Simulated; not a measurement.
## Simulated STM of V(110)-(2x2)-In surface alloy

What would an STM show on V(110)-(2x2)-In surface alloy at several biases?

Main program and level: unnamed code; plane-wave DFT, PBE-D3(BJ), built-in PAW, in the first sound run; inputs show where later runs differ.

### 1. The structure

The cell holds 16 atoms: 15 V and 1 In. Cell: a = 5.231 Å, b = 5.231 Å, c = 23.706 Å, α = 90.0°, β = 90.0°, γ = 70.5°. Vacuum lies along c.

### 2. Relaxing the slab

The structure is relaxed first, because levels and dipoles at a surface follow the positions of the outer atoms.

Contents of input.yaml:

```yaml
crystal:
  lattice:
    - [5.2307934389, 0.0, 0.0]
    - [1.743597813, 4.9316393488, 0.0]
    - [0.0, 0.0, 23.7063874376]
  atoms:
    - { symbol: V, position: [0.0, 0.0, 0.3585531546] }
    - { symbol: V, position: [0.0, 0.5, 0.3585531546] }
    - { symbol: V, position: [0.5, 0.0, 0.3585531546] }
    - { symbol: V, position: [0.5, 0.5, 0.3585531546] }
    - { symbol: V, position: [0.25, 0.25, 0.4486327791] }
    - { symbol: V, position: [0.25, 0.75, 0.4486327791] }
    - { symbol: V, position: [0.75, 0.25, 0.4486327791] }
    - { symbol: V, position: [0.75, 0.75, 0.4486327791] }
    - { symbol: V, position: [0.0, 0.0, 0.5387124037] }
    - { symbol: V, position: [0.0, 0.5, 0.5387124037] }
    - { symbol: V, position: [0.5, 0.0, 0.5387124037] }
    - { symbol: V, position: [0.5, 0.5, 0.5387124037] }
    - { symbol: V, position: [0.25, 0.25, 0.6287920282] }
    - { symbol: V, position: [0.25, 0.75, 0.6287920282] }
    - { symbol: V, position: [0.75, 0.25, 0.6287920282] }
    - { symbol: In, position: [0.75, 0.75, 0.6414468454] }
kpoints:
  mp_grid: { grid: [6, 6, 1] }
hamiltonian:
  xc: pbe
  dispersion: d3bj
scf:
  occupations: { method: fermi_dirac, width: 0.1 }
  convergence: { dr2_threshold: 1.0e-08 }
efield:
  axis: 3
  dipole_correction: true
  ramp_position: 0.97
  ramp_width: 0.06
relax:
  f_tol: 0.015
  max_steps: 90
  constraints: [{ sites: [0, 1, 2, 3, 4, 5, 6, 7] }]
output:
  write_potential: true
  write_density: true
  volumetric_format: npy
```

Started as:

```
$ dft run input.yaml --threads 4 --pin off --max-ram 6144MiB --backend cpu --events-out ev --progress --plain --runs-dir out
```

Numbers of over 12 decimals in the logs are rounded to 6 here.

The log of the run:

```text
Engine: dft, aarch64-unknown-linux-gnu
Pseudopotentials: kind: paw
Pseudopotential: V, paw, valence charge 13, recommended cutoff 420 eV (normal), V.paw
Pseudopotential: In, paw, valence charge 13, recommended cutoff 420 eV (normal), In.paw
Functional definition: PBE
  parameter kappa = 0.804
  parameter beta = 0.066725
  exchange = pbe_x(kappa = kappa, mu = beta*pi^2/3)
  correlation = pbe_c(beta = beta)
Crystal: 16 atoms, lattice volume = 611.539 Å³
Basis set: ecut = 420 eV, 11899 PW (Γ), exchange–correlation on 72×72×320 points (8 copies of the dense FFT grid, shifted against one another)
Bands: 125, of which v1, the nominal top of the filled ones, is band 104 counted from 1 (103 counted from 0)
Symmetry: 4 space group operations
Space group: Cmm2 (ITA 35), of the structure as read, at distance tolerance 8.5e-5 Å
k-points: 13 of 36
Non-local potential: V, projectors of the file, l = 0: 3, l = 1: 2, l = 2: 3, l = 3: 1
Non-local potential: In, projectors of the file, l = 0: 2, l = 1: 2, l = 2: 2, l = 3: 2
PAW form: soft (Blöchl's): semilocal exchange-correlation on the pseudo side does not see the compensation charge
PAW one-centre angular grid: V, 590 points (default); XC on 64 Gauss nodes
PAW one-centre angular grid: In, 590 points (default); XC on 64 Gauss nodes
Initial density: superposition of atomic densities (neutral atoms: chi_scale 0, normalization atom), corrected by the library's trained network
Initial wavefunctions: pseudopotential atomic-orbital guess
Functional: x = pbe(κ = 0.804, μ = 0.219515), c = pbe(β = 0.066725)
SCF iter   1: F=—  HF=-49284.302202 eV  |F-HF|=—  |Δ(HF+E_count)|=         —  Δρ=9.33e-3  dr2=3.21e0  ethr=1.77e-3  p=0.020 e·Å  D=5.99e-3 V/Å  ΔV_dip=-0.14 eV  dr2_dipole=1.15e0  V_vac-E_F(+/−)=4.69/4.83 eV  ⟨swp⟩=9.4  Hψ=7136  notcnv=0
efield: sawtooth ramp at fractional position 0.9700 (set: `efield.ramp_position`, or a place that a band, a saddle search or an elastic batch's reference lends), width 0.0600; the density the first Hamiltonian is built on has a dipole p = 0.020 e·Å; the dipole correction subtracts the counter field D = 5.99e-3 V/Å, which shifts the + side's vacuum level by -0.14 eV against the − side's; the planar-averaged density in the ramp window peaks in size at 3.8e-5 e/Å³
preconditioner: auto → LDOS  [metal: Δε(μ)=0.003 eV  Ē_g=4.077 eV  σ=0.100 eV  W_gap=0.01  n_scr=116 (ndim 8)  ℏωp=14.1 eV  f_vac=0.563  D(μ)=27.14/eV (n_scr^D=244)  β→1.0]
SCF iter   2: F=—  HF=-49284.258493 eV  |F-HF|=—  |Δ(HF+E_count)|=   4.37e-2  Δρ=4.09e-3  dr2=1.39e-1  ethr=1.54e-3  p=0.026 e·Å  D=7.67e-3 V/Å  ΔV_dip=-0.18 eV  dr2_dipole=4.28e-3  V_vac-E_F(+/−)=4.54/4.73 eV  ⟨swp⟩=2.0  Hψ=2074  notcnv=0
SCF iter   3: F=—  HF=-49284.241178 eV  |F-HF|=—  |Δ(HF+E_count)|=   1.73e-2  Δρ=2.00e-3  dr2=3.34e-2  ethr=6.71e-5  p=0.034 e·Å  D=1.00e-2 V/Å  ΔV_dip=-0.24 eV  dr2_dipole=3.80e-4  V_vac-E_F(+/−)=4.54/4.78 eV  ⟨swp⟩=3.9  Hψ=3882  notcnv=0
SCF iter   4: F=—  HF=-49284.238110 eV  |F-HF|=—  |Δ(HF+E_count)|=   3.07e-3  Δρ=2.87e-4  dr2=1.57e-3  ethr=1.61e-5  p=0.033 e·Å  D=9.82e-3 V/Å  ΔV_dip=-0.23 eV  dr2_dipole=2.11e-4  V_vac-E_F(+/−)=4.53/4.76 eV  ⟨swp⟩=2.0  Hψ=2049  notcnv=0
SCF iter   5: F=—  HF=-49284.238383 eV  |F-HF|=—  |Δ(HF+E_count)|=   2.73e-4  Δρ=1.19e-4  dr2=1.51e-4  ethr=7.55e-7  p=0.035 e·Å  D=1.04e-2 V/Å  ΔV_dip=-0.25 eV  dr2_dipole=2.88e-5  V_vac-E_F(+/−)=4.52/4.77 eV  ⟨swp⟩=2.0  Hψ=2203  notcnv=0
SCF iter   6: F=—  HF=-49284.238425 eV  |F-HF|=—  |Δ(HF+E_count)|=   4.18e-5  Δρ=4.58e-5  dr2=2.07e-5  ethr=7.25e-8  p=0.036 e·Å  D=1.06e-2 V/Å  ΔV_dip=-0.25 eV  dr2_dipole=3.88e-8  V_vac-E_F(+/−)=4.52/4.77 eV  ⟨swp⟩=2.5  Hψ=2303  notcnv=0
SCF iter   7: F=—  HF=-49284.238118 eV  |F-HF|=—  |Δ(HF+E_count)|=   3.07e-4  Δρ=1.72e-5  dr2=5.42e-6  ethr=9.94e-9  p=0.036 e·Å  D=1.07e-2 V/Å  ΔV_dip=-0.25 eV  dr2_dipole=1.69e-8  V_vac-E_F(+/−)=4.52/4.77 eV  ⟨swp⟩=2.7  Hψ=2385  notcnv=0
SCF iter   8: F=—  HF=-49284.238242 eV  |F-HF|=—  |Δ(HF+E_count)|=   1.25e-4  Δρ=6.69e-6  dr2=6.78e-7  ethr=2.61e-9  p=0.037 e·Å  D=1.08e-2 V/Å  ΔV_dip=-0.26 eV  dr2_dipole=1.93e-9  V_vac-E_F(+/−)=4.52/4.77 eV  ⟨swp⟩=2.1  Hψ=2167  notcnv=0
SCF iter   9: F=—  HF=-49284.238243 eV  |F-HF|=—  |Δ(HF+E_count)|=   2.14e-7  Δρ=2.67e-6  dr2=8.38e-8  ethr=3.26e-10  p=0.037 e·Å  D=1.09e-2 V/Å  ΔV_dip=-0.26 eV  dr2_dipole=7.91e-10  V_vac-E_F(+/−)=4.52/4.78 eV  ⟨swp⟩=2.2  Hψ=2355  notcnv=0
SCF iter  10: F=-49284.238243 eV  HF=-49284.238243 eV  |F-HF|=1.89e-8  |Δ(HF+E_count)|=   7.51e-8  Δρ=9.32e-7  dr2=7.22e-9  ethr=4.81e-12  p=0.037 e·Å  D=1.09e-2 V/Å  ΔV_dip=-0.26 eV  dr2_dipole=3.44e-10  V_vac-E_F(+/−)=4.52/4.78 eV  ⟨swp⟩=8.7  Hψ=12003  notcnv=0
SCF 1 converged in 10 iterations: F = -49284.238243 eV  dr2 = 7.22e-9
  greatest PAW one-centre occupation: 1.000 electrons in one spin orbital (limit 2), on the V atom at site 7 (counted from 0), in its partial waves of l = 0
relax step   1: F+E_penalty+E_count = -49284.23824279 eV  Δ(F+E_penalty+E_count) = +0.000e0 eV  max|allowed force component| = 1.356e0 eV/Å  Δτ_max = 0.0000 Å  (10 SCF iters, accepted)
Initial density: handed on by an earlier stage of this run
Initial wavefunctions: those handed on with the density
SCF iter   1: F=—  HF=-49285.070104 eV  |F-HF|=—  |Δ(HF+E_count)|=         —  Δρ=1.82e-2  dr2=9.67e0  ethr=3.10e-3  p=0.037 e·Å  D=1.09e-2 V/Å  ΔV_dip=-0.26 eV  dr2_dipole=5.67e-1  V_vac-E_F(+/−)=4.55/4.81 eV  ⟨swp⟩=3.9  Hψ=3806  notcnv=0
efield: sawtooth ramp at fractional position 0.9700 (set: `efield.ramp_position`, or a place that a band, a saddle search or an elastic batch's reference lends), width 0.0600; the density the first Hamiltonian is built on has a dipole p = 0.037 e·Å; the dipole correction subtracts the counter field D = 1.09e-2 V/Å, which shifts the + side's vacuum level by -0.26 eV against the − side's; the planar-averaged density in the ramp window peaks in size at 2.6e-6 e/Å³
preconditioner: auto → LDOS  [metal: Δε(μ)=0.017 eV  Ē_g=4.135 eV  σ=0.100 eV  W_gap=0.04  n_scr=116 (ndim 8)  ℏωp=14.1 eV  f_vac=0.567  D(μ)=25.06/eV (n_scr^D=220)  β→1.0]
SCF iter   2: F=—  HF=-49284.827029 eV  |F-HF|=—  |Δ(HF+E_count)|=   2.43e-1  Δρ=7.94e-3  dr2=1.01e0  ethr=3.10e-3  p=0.063 e·Å  D=1.85e-2 V/Å  ΔV_dip=-0.44 eV  dr2_dipole=1.46e-3  V_vac-E_F(+/−)=4.34/4.78 eV  ⟨swp⟩=2.2  Hψ=2218  notcnv=0
SCF iter   3: F=—  HF=-49284.783859 eV  |F-HF|=—  |Δ(HF+E_count)|=   4.32e-2  Δρ=2.82e-3  dr2=9.49e-2  ethr=4.83e-4  p=0.045 e·Å  D=1.32e-2 V/Å  ΔV_dip=-0.31 eV  dr2_dipole=4.58e-4  V_vac-E_F(+/−)=4.48/4.79 eV  ⟨swp⟩=2.7  Hψ=2420  notcnv=0
[...]
greatest PAW one-centre occupation: 1.000 electrons in one spin orbital (limit 2), on the V atom at site 4 (counted from 0), in its partial waves of l = 0
relax step   3: F+E_penalty+E_count = -49284.98476402 eV  Δ(F+E_penalty+E_count) = -2.119e-1 eV  max|allowed force component| = 2.155e-1 eV/Å  Δτ_max = 0.1983 Å  (11 SCF iters, accepted)
[...]
relax step   4: F+E_penalty+E_count = -49284.99586044 eV  Δ(F+E_penalty+E_count) = -1.110e-2 eV  max|allowed force component| = 5.468e-2 eV/Å  Δτ_max = 0.0531 Å  (9 SCF iters, accepted)
[...]
relax step   5: F+E_penalty+E_count = -49284.99634608 eV  Δ(F+E_penalty+E_count) = -4.856e-4 eV  max|allowed force component| = 2.649e-2 eV/Å  Δτ_max = 0.0180 Å  (8 SCF iters, accepted)
SCF iter   1: F=—  HF=-49284.996810 eV  |F-HF|=—  |Δ(HF+E_count)|=         —  Δρ=2.71e-4  dr2=1.68e-3  ethr=2.71e-5  p=0.051 e·Å  D=1.50e-2 V/Å  ΔV_dip=-0.36 eV  dr2_dipole=2.20e-5  V_vac-E_F(+/−)=4.45/4.81 eV  ⟨swp⟩=2.0  Hψ=2436  notcnv=0
efield: sawtooth ramp at fractional position 0.9700 (set: `efield.ramp_position`, or a place that a band, a saddle search or an elastic batch's reference lends), width 0.0600; the density the first Hamiltonian is built on has a dipole p = 0.051 e·Å; the dipole correction subtracts the counter field D = 1.50e-2 V/Å, which shifts the + side's vacuum level by -0.36 eV against the − side's; the planar-averaged density in the ramp window peaks in size at 2.1e-6 e/Å³
preconditioner: auto → LDOS  [metal: Δε(μ)=0.021 eV  Ē_g=4.172 eV  σ=0.100 eV  W_gap=0.05  n_scr=116 (ndim 8)  ℏωp=14.1 eV  f_vac=0.567  D(μ)=23.54/eV (n_scr^D=194)  β→1.0]
SCF iter   2: F=—  HF=-49284.996725 eV  |F-HF|=—  |Δ(HF+E_count)|=   8.45e-5  Δρ=1.18e-4  dr2=1.66e-4  ethr=8.05e-7  p=0.051 e·Å  D=1.50e-2 V/Å  ΔV_dip=-0.36 eV  dr2_dipole=3.57e-7  V_vac-E_F(+/−)=4.45/4.81 eV  ⟨swp⟩=2.0  Hψ=2415  notcnv=0
SCF iter   3: F=—  HF=-49284.996736 eV  |F-HF|=—  |Δ(HF+E_count)|=   1.11e-5  Δρ=5.07e-5  dr2=2.71e-5  ethr=8.00e-8  p=0.051 e·Å  D=1.50e-2 V/Å  ΔV_dip=-0.36 eV  dr2_dipole=8.33e-8  V_vac-E_F(+/−)=4.45/4.81 eV  ⟨swp⟩=2.1  Hψ=2331  notcnv=0
SCF iter   4: F=—  HF=-49284.996446 eV  |F-HF|=—  |Δ(HF+E_count)|=   2.90e-4  Δρ=7.20e-6  dr2=5.29e-7  ethr=1.30e-8  p=0.051 e·Å  D=1.50e-2 V/Å  ΔV_dip=-0.36 eV  dr2_dipole=5.72e-9  V_vac-E_F(+/−)=4.45/4.81 eV  ⟨swp⟩=3.6  Hψ=2964  notcnv=0
SCF iter   5: F=—  HF=-49284.996518 eV  |F-HF|=—  |Δ(HF+E_count)|=   7.19e-5  Δρ=2.85e-6  dr2=6.46e-8  ethr=2.54e-10  p=0.051 e·Å  D=1.50e-2 V/Å  ΔV_dip=-0.36 eV  dr2_dipole=6.28e-9  V_vac-E_F(+/−)=4.45/4.81 eV  ⟨swp⟩=2.8  Hψ=2855  notcnv=0
SCF iter   6: F=-49284.996518 eV  HF=-49284.996518 eV  |F-HF|=1.50e-8  |Δ(HF+E_count)|=   9.09e-8  Δρ=8.49e-7  dr2=6.53e-9  ethr=4.81e-12  p=0.051 e·Å  D=1.50e-2 V/Å  ΔV_dip=-0.36 eV  dr2_dipole=2.04e-10  V_vac-E_F(+/−)=4.45/4.81 eV  ⟨swp⟩=10.8  Hψ=11804  notcnv=0
SCF 6 converged in 6 iterations: F = -49284.996518 eV  dr2 = 6.53e-9
relax step   6: F+E_penalty+E_count = -49284.99651838 eV  Δ(F+E_penalty+E_count) = -1.723e-4 eV  max|allowed force component| = 1.651e-3 eV/Å  Δτ_max = 0.0086 Å  (6 SCF iters, accepted)
NSCF: frozen V_eff on 13 k-points
the band table was solved once a step of the walk had ended and its energy, with any forces and stress, was formed, with the checks that follow a solve (7112 applications of the Hamiltonian). They found nothing against the state; the energy, forces and stress were not computed again (output.eigenvalues in the input reference)
WARN: The output density's exchange-correlation potential varies sharply where the density is thin. Do not read a vacuum level from v_tot or v_xc, or from such a field of the output density. On a cell that repeats whose density bears no net charge and no dipole along the vacuum's axis use v_es (v_loc + v_h of the components); under efield.dipole_correction with no amplitude use v_es + v_field, which holds any externa [...]
SCF converged after 6 iterations
Free energy (F): -49284.996518 eV
Harris-Foulkes:  -49284.996518 eV  (|F-HF|=1.50e-8)
Internal energy: -49284.216182 eV  (E = F + TS)
E sigma→0 (E₀):  -49284.606350 eV
Entropy (-TS):   -0.780337 eV (-48.771 meV/atom)
Fermi energy:    3.135268 eV
Dipole field:    D = 0.014985 V/Å  (p = 0.050642 e·Å, saw-weighted, corrected)
Work function:   Φ+ = 4.4522 eV   Φ− = 4.8074 eV
Levels:          The Fermi level and band energies are counted from a zero that moves with the ramp; work functions are not
--- Per-component energies (eV) ---
  E_band       = -4904.314701
  E_kinetic    = 5279.009376
  E_local      = -271899.803835  (includes V_loc(G=0)·N_el)
  E_nonlocal   = -304.294270
  E_hartree    = 133933.130610
  E_xc         = -2163.586238
  E_vxc        = -2568.347742  (∫ρ·V_xc dr)
  E_paw        = -20850.666045  (= ΣΔE_a)
  E_vpaw       = -3277.825476  (= ΣTr[D̂ρ^β])
  E_aug_tail   = 0.004030  (compensation charges beyond the density's cutoff)
  E_efield     = 0.000379  (sawtooth field / dipole correction)
  E_vefield    = 0.669455  (∫n·V_field dr)
  E_ewald      = 106729.795616
  E_disp       = -7.805805  (pairwise vdW)
  E_smearing   = -0.780337  (= −TS)
  E_closure    = 0.000000  (closes the sum)
  Σ components = -49284.996518   (vs F -49284.996518, Δ=0.00e0)
--- Forces (eV/Å), atoms counted from 1 ---
  atom   1  V     -0.00264259    -0.00186860     0.67981470
  atom   2  V      0.02029479    -0.02870116     0.70240282
  atom   3  V     -0.02029479     0.02870116     0.70240282
  atom   4  V      0.00264259     0.00186860     0.67981470
  atom   5  V      0.00000000     0.00000000    -0.89129613
  atom   6  V      0.00000000     0.00000000    -0.66467987
  atom   7  V      0.00000000     0.00000000    -0.66467987
  atom   8  V      0.00000000     0.00000000    -0.54656178
  atom   9  V      0.00005906     0.00004176     0.00123881
  atom  10  V     -0.00015547     0.00021987     0.00001990
  atom  11  V      0.00015547    -0.00021987     0.00001990
  atom  12  V     -0.00005906    -0.00004176     0.00123881
  atom  13  V     -0.00000000    -0.00000000     0.00041382
  atom  14  V      0.00000000     0.00000000    -0.00090321
  atom  15  V      0.00000000     0.00000000    -0.00090321
  atom  16  In     0.00000000     0.00000000     0.00165098
  max |Σ_I F_I| component: 6.83e-6 eV/Å
--- Band table (eV; the first three rows and the last of 13) ---
  k-point 0: bands = [... 100 lower, 3.1632, 3.2407, 3.2981, 3.4318, 3.5722, 3.6212, 3.8064, 4.0108, ... 17 higher]
  k-point 1: bands = [... 100 lower, 3.0573, 3.1138, 3.2053, 3.3175, 3.3906, 3.4430, 3.7259, 3.7688, ... 17 higher]
  k-point 2: bands = [... 100 lower, 2.8137, 2.9009, 2.9895, 3.0493, 3.0769, 3.1666, 3.2782, 3.3124, ... 17 higher]
  k-point 12: bands = [... 100 lower, 3.0668, 3.1255, 3.2279, 3.2329, 3.2490, 3.3135, 3.3597, 3.3764, ... 17 higher]
--- Relaxed structure (6 steps of the walk, 6 accepted, 0 SCFs on fresh bases) ---
  F+E_penalty+E_count = -49284.99651838 eV   max|allowed force component| = 1.651e-3 eV/Å
  atoms:
    - { symbol: V, position: [0.0, 0.0, 0.3585531546] }
    - { symbol: V, position: [2.7755575615628914e-17, 0.500000, 0.3585531546] }
    - { symbol: V, position: [0.500000, 0.0, 0.3585531546] }
    - { symbol: V, position: [0.5, 0.5, 0.3585531546] }
    - { symbol: V, position: [0.25, 0.25, 0.4486327791] }
    - { symbol: V, position: [0.250000, 0.750000, 0.4486327791] }
    - { symbol: V, position: [0.750000, 0.25, 0.4486327791] }
    - { symbol: V, position: [0.750000, 0.750000, 0.4486327791] }
    - { symbol: V, position: [0.00359948, 0.00359948, 0.532812] }
    - { symbol: V, position: [0.00278437, 0.497216, 0.535176] }
    - { symbol: V, position: [0.497216, 0.00278437, 0.535176] }
    - { symbol: V, position: [0.496401, 0.496401, 0.532812] }
    - { symbol: V, position: [0.25, 0.25, 0.621218] }
    - { symbol: V, position: [0.250000, 0.750000, 0.611164] }
    - { symbol: V, position: [0.750000, 0.25, 0.611164] }
    - { symbol: In, position: [0.750000, 0.750000, 0.646932] }
```

Wall time 5.3 min (4 threads of Arm Neoverse N1, shared host); peak memory 2 GiB; 20 min of CPU time.

This run has no spin polarisation, although V can carry a moment.

The steps of the relaxation:

```
step  energy less that of the first step (eV)  largest force component (eV/Å)
   1                                   0.0000                          1.3555
   2                                  -0.5346                          0.9138
   3                                  -0.7465                          0.2155
   4                                  -0.7576                          0.0547
   5                                  -0.7581                          0.0265
   6                                  -0.7583                          0.0017
```

Forces are held to the 4 operations that the run works with; a distortion that breaks them can't arise in this run.

The atoms that moved most (Å):

```csv
atom,dx,dy,dz,length
V14,0.000,0.000,-0.418,0.418
V15,0.000,0.000,-0.418,0.418
V13,0.000,0.000,-0.180,0.180
V9,0.025,0.018,-0.140,0.143
V12,-0.025,-0.018,-0.140,0.143
In16,0.000,0.000,0.130,0.130
V10,0.010,-0.014,-0.084,0.086
V11,-0.010,0.014,-0.084,0.086
```

This step gave:

| Quantity | Value |
| --- | --- |
| energy at zero smearing | -49284.6064 eV |
| work function, upper face | 4.452 eV |
| work function, lower face | 4.807 eV |
| dipole along the normal | 0.05064 e·Å |
| step between the vacuum levels | -0.3552 eV |

The relaxation took 6 steps and lowered the energy by 0.76 eV; the largest force on the free atoms ends at 0.0017 eV/Å.

The work function of the upper face is 4.45 eV.

(Part 1 of 4 ends here.)

[Logs are printed without paths, hosts, clocks, repeated set-up lines and the standing remarks that a program may print on its own settings, such as how far it seeks lower states.]

[Hosts, paths, dates, database ids (printed as entryN), source tags and the programs' standing remarks are cut or masked in the printed files.]
